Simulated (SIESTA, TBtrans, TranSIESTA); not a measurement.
# Green-function transport: 1 layer of Ag in Nb(110), on the host's in-plane sites, first of a series, part 4 of 4

Aim: the trend of the conductance over a series that starts from 1 layer of Ag in Nb(110), on the host's in-plane sites. The current runs along the third cell vector; the first and last atoms are layers of the leads.

SIESTA 5.4.2, TranSIESTA 5.4.2 and TBtrans 5.4.2; PBE, numerical atomic orbitals (DZP), PseudoDojo norm-conserving files converted to PSML; Green functions with half-infinite leads (the session's first sound run).

So far, transmission at the Fermi level: step 4 (T(E) at 0 V, 14 atoms, case layers 1) 0.568; step 6 (2 layers of Ag in Nb(110), on the host's in-plane sites, case …) 0.548; step 8 (16 atoms, case layers 3) 0.457; step 10 (16 atoms, case layers 4) 0.407; step 12 (18 atoms, case layers 5) 0.414.

## Step 14: Transmission at zero bias, 18 atoms, case layers 6

This step: PBE, numerical atomic orbitals (DZP), PseudoDojo norm-conserving files converted to PSML; open system by non-equilibrium Green functions (TBtrans 5.4.2).

TBT.fdf

```
TS.Voltage 0 eV
%block TBT.k
  16 0 0 0.0
  0 18 0 0.0
  0 0 1 0.0
%endblock TBT.k
%block TBT.Contour.line
  from -1.02 eV to 1.02 eV
  delta 0.04 eV
  method mid-rule
%endblock TBT.Contour.line
TBT.T.Bulk true
TBT.DOS.Gf true
TBT.T.Eig 0
TBT.Elecs.Eta 0.0001 eV
%include DEV.fdf
```

On the command line:

```bash
> OMP_NUM_THREADS=1 mpirun -n 8 tbtrans TBT.fdf > s5.tbt0.out
```

Output:

```text
[set-up: chosen lines alone; mixer, timer, moment and ruler lines and repeats of a warning are left out throughout]
                           *  WELCOME TO TBtrans  *
reinit: Reading from file TBT.fdf
reinit: System Label: DEV
tbt: Number of transport k-points = 146
tbt: Electronic temperature (reference)             =  300.0000 K
tbt: No applied bias
tbt:           >> Electrodes <<
tbt: >> Left
tbt:   Chemical shift                               =    0.000000 eV
tbt:   Electronic temperature                       =  300.000000 K
[...]
tbt:   Electronic temperature                       =  300.000000 K
tbt:   Electrode self-energy imaginary Eta          =  0.1000E-03 eV
ts:              >> TBtrans contour <<
 Left principal cell is perfect!
 Right principal cell is perfect!
Region (10): [A]-device
  [ 5 -- 14 ]
  [ 1 -- 4 ]
  [ 5 -- 7 ]
  [ 15 -- 18 ]
  [ 12 -- 14 ]
Region (4): [TRI] device region
tbt: [memory] sum of electrode and sparse: 9.110 MB
tbt: Estimated file size of DEV.TBT.nc: 9.810 MB
[...]
Currents (ensure entire Fermi function window):
Left -> Right, V [V] / I [A]:  0.00000     V /  0.00000     A
Left -> Right, V [V] / P [W]:  0.00000     V /  0.00000     W
```

It took 61 s on 8 MPI ranks of Arm Neoverse V2, shared host; peak memory 0.38 GiB.

One spin. Table of transmission by energy, zero at the Fermi level:

energy (eV), transmission and a bar from the least value:
```
   -1.000      0.227 ####
   -0.960      0.240 ######
   -0.920      0.223 ####
   -0.880      0.206 ##
   -0.800      0.193 
   -0.720      0.191 
   -0.640      0.210 ##
   -0.600      0.217 ###
   -0.520      0.236 #####
   -0.440      0.256 ########
   -0.360      0.305 #############
   -0.320      0.342 ##################
   -0.240      0.407 #########################
   -0.200      0.449 ##############################
   -0.160      0.448 ##############################
   -0.120      0.444 #############################
   -0.040      0.427 ###########################
    0.000      0.410 #########################
    0.040      0.400 ########################
    0.120      0.393 #######################
    0.160      0.364 ####################
    0.240      0.359 ####################
    0.320      0.357 ###################
    0.360      0.346 ##################
    0.440      0.322 ###############
    0.520      0.297 ############
    0.600      0.264 ########
    0.640      0.267 #########
    0.720      0.249 #######
    0.800      0.221 ####
    0.880      0.215 ###
    0.920      0.222 ####
    1.000      0.219 ###
```

The conductance is 0.413 G0, 27 % under that of the case layers 1. Per area that is a resistance of 0.00243 Ω µm², or 1.90 fΩ m² once the contact resistance of the lead's 1.896 channels (thermal mean) is taken off.

## Step 15: Side by side

Results by setting:

```
    case  conductance (G₀)
layers 1            0.5685
layers 2            0.5488
layers 3            0.4555
layers 4            0.4107
layers 5            0.4156
layers 6            0.4132
```

The runs together. Transmission against energy, zero at the Fermi level:

| energy (eV) | layers 1 | layers 2 | layers 3 | layers 4 | layers 5 | layers 6 |
| --- | --- | --- | --- | --- | --- | --- |
| -1.000 | 0.426 | 0.248 | 0.223 | 0.294 | 0.195 | 0.227 |
| -0.920 | 0.421 | 0.258 | 0.215 | 0.291 | 0.209 | 0.223 |
| -0.800 | 0.367 | 0.261 | 0.193 | 0.249 | 0.207 | 0.193 |
| -0.680 | 0.378 | 0.278 | 0.184 | 0.228 | 0.220 | 0.203 |
| -0.600 | 0.382 | 0.296 | 0.200 | 0.226 | 0.244 | 0.217 |
| -0.520 | 0.394 | 0.348 | 0.194 | 0.235 | 0.261 | 0.236 |
| -0.400 | 0.452 | 0.426 | 0.270 | 0.287 | 0.296 | 0.271 |
| -0.280 | 0.564 | 0.565 | 0.396 | 0.369 | 0.393 | 0.386 |
| -0.240 | 0.592 | 0.607 | 0.401 | 0.392 | 0.399 | 0.407 |
| -0.200 | 0.581 | 0.631 | 0.421 | 0.403 | 0.414 | 0.449 |
| -0.120 | 0.587 | 0.615 | 0.465 | 0.422 | 0.422 | 0.444 |
| 0.000 | 0.568 | 0.548 | 0.457 | 0.407 | 0.414 | 0.410 |
| 0.120 | 0.535 | 0.480 | 0.439 | 0.398 | 0.405 | 0.393 |
| 0.200 | 0.504 | 0.452 | 0.408 | 0.376 | 0.383 | 0.353 |
| 0.280 | 0.483 | 0.423 | 0.381 | 0.374 | 0.375 | 0.351 |
| 0.400 | 0.440 | 0.378 | 0.340 | 0.333 | 0.360 | 0.334 |
| 0.520 | 0.390 | 0.341 | 0.312 | 0.302 | 0.337 | 0.297 |
| 0.600 | 0.382 | 0.311 | 0.287 | 0.286 | 0.286 | 0.264 |
| 0.680 | 0.372 | 0.283 | 0.265 | 0.293 | 0.257 | 0.258 |
| 0.800 | 0.360 | 0.270 | 0.238 | 0.257 | 0.243 | 0.221 |
| 0.920 | 0.362 | 0.266 | 0.239 | 0.232 | 0.226 | 0.222 |
| 1.000 | 0.354 | 0.259 | 0.235 | 0.222 | 0.227 | 0.219 |

## Step 16: The series

This step: conductance over a series of junctions (SIESTA post-processed).

The members are gathered to read the trend.

The conductance by layers:

| layers | conductance (G0 = 2e²/h, a cell) |
| --- | --- |
| 1.00 | 0.568 |
| 2.00 | 0.549 |
| 3.00 | 0.455 |
| 4.00 | 0.411 |
| 5.00 | 0.416 |
| 6.00 | 0.413 |

## Step 17: Outcome

```yaml
conductance_layers_1: 0.568 G₀
conductance_layers_6: 0.413 G₀
```

The conductance goes from 0.568 to 0.413 G0 as the number of layers goes from 1 to 6, not monotonically: its largest value, 0.568 G0, lies at 1 and its least, 0.411 G0, at 4. In the case layers 1 the junction passes 30 % of what the lead's channels allow. The geometry stands as built, unrelaxed; at zero bias the first case bears forces up to 0.75 eV/Å on atoms away from the electrode layers. The transverse mesh and the energy step were not refined, so the conductance is not shown to be converged. TranSIESTA warns that the electrodes have fewer than the 20 k-points along the current that it recommends. The film keeps the host's in-plane lattice and layer stacking, a strained phase that need not be stable. bcc stacking is not the stable structure of Ag, so the film is a hypothetical or metastable phase. Of the session's 22 records, 8 are not shown: repeated electrode runs and relaxations, cycles of the same form as earlier ones, some side tests of settings, or summaries that rest on unsound runs.

[Logs are printed without paths, hosts, clocks, repeated set-up lines and the standing remarks that a program may print on its own settings, such as how far it seeks lower states.]

[Hosts, paths, dates, database ids (printed as entryN), source tags and the programs' standing remarks are cut or masked in the printed files.]

[The hand estimate by Mott's formula is printed only where it lies within 25 % of the full integral.]
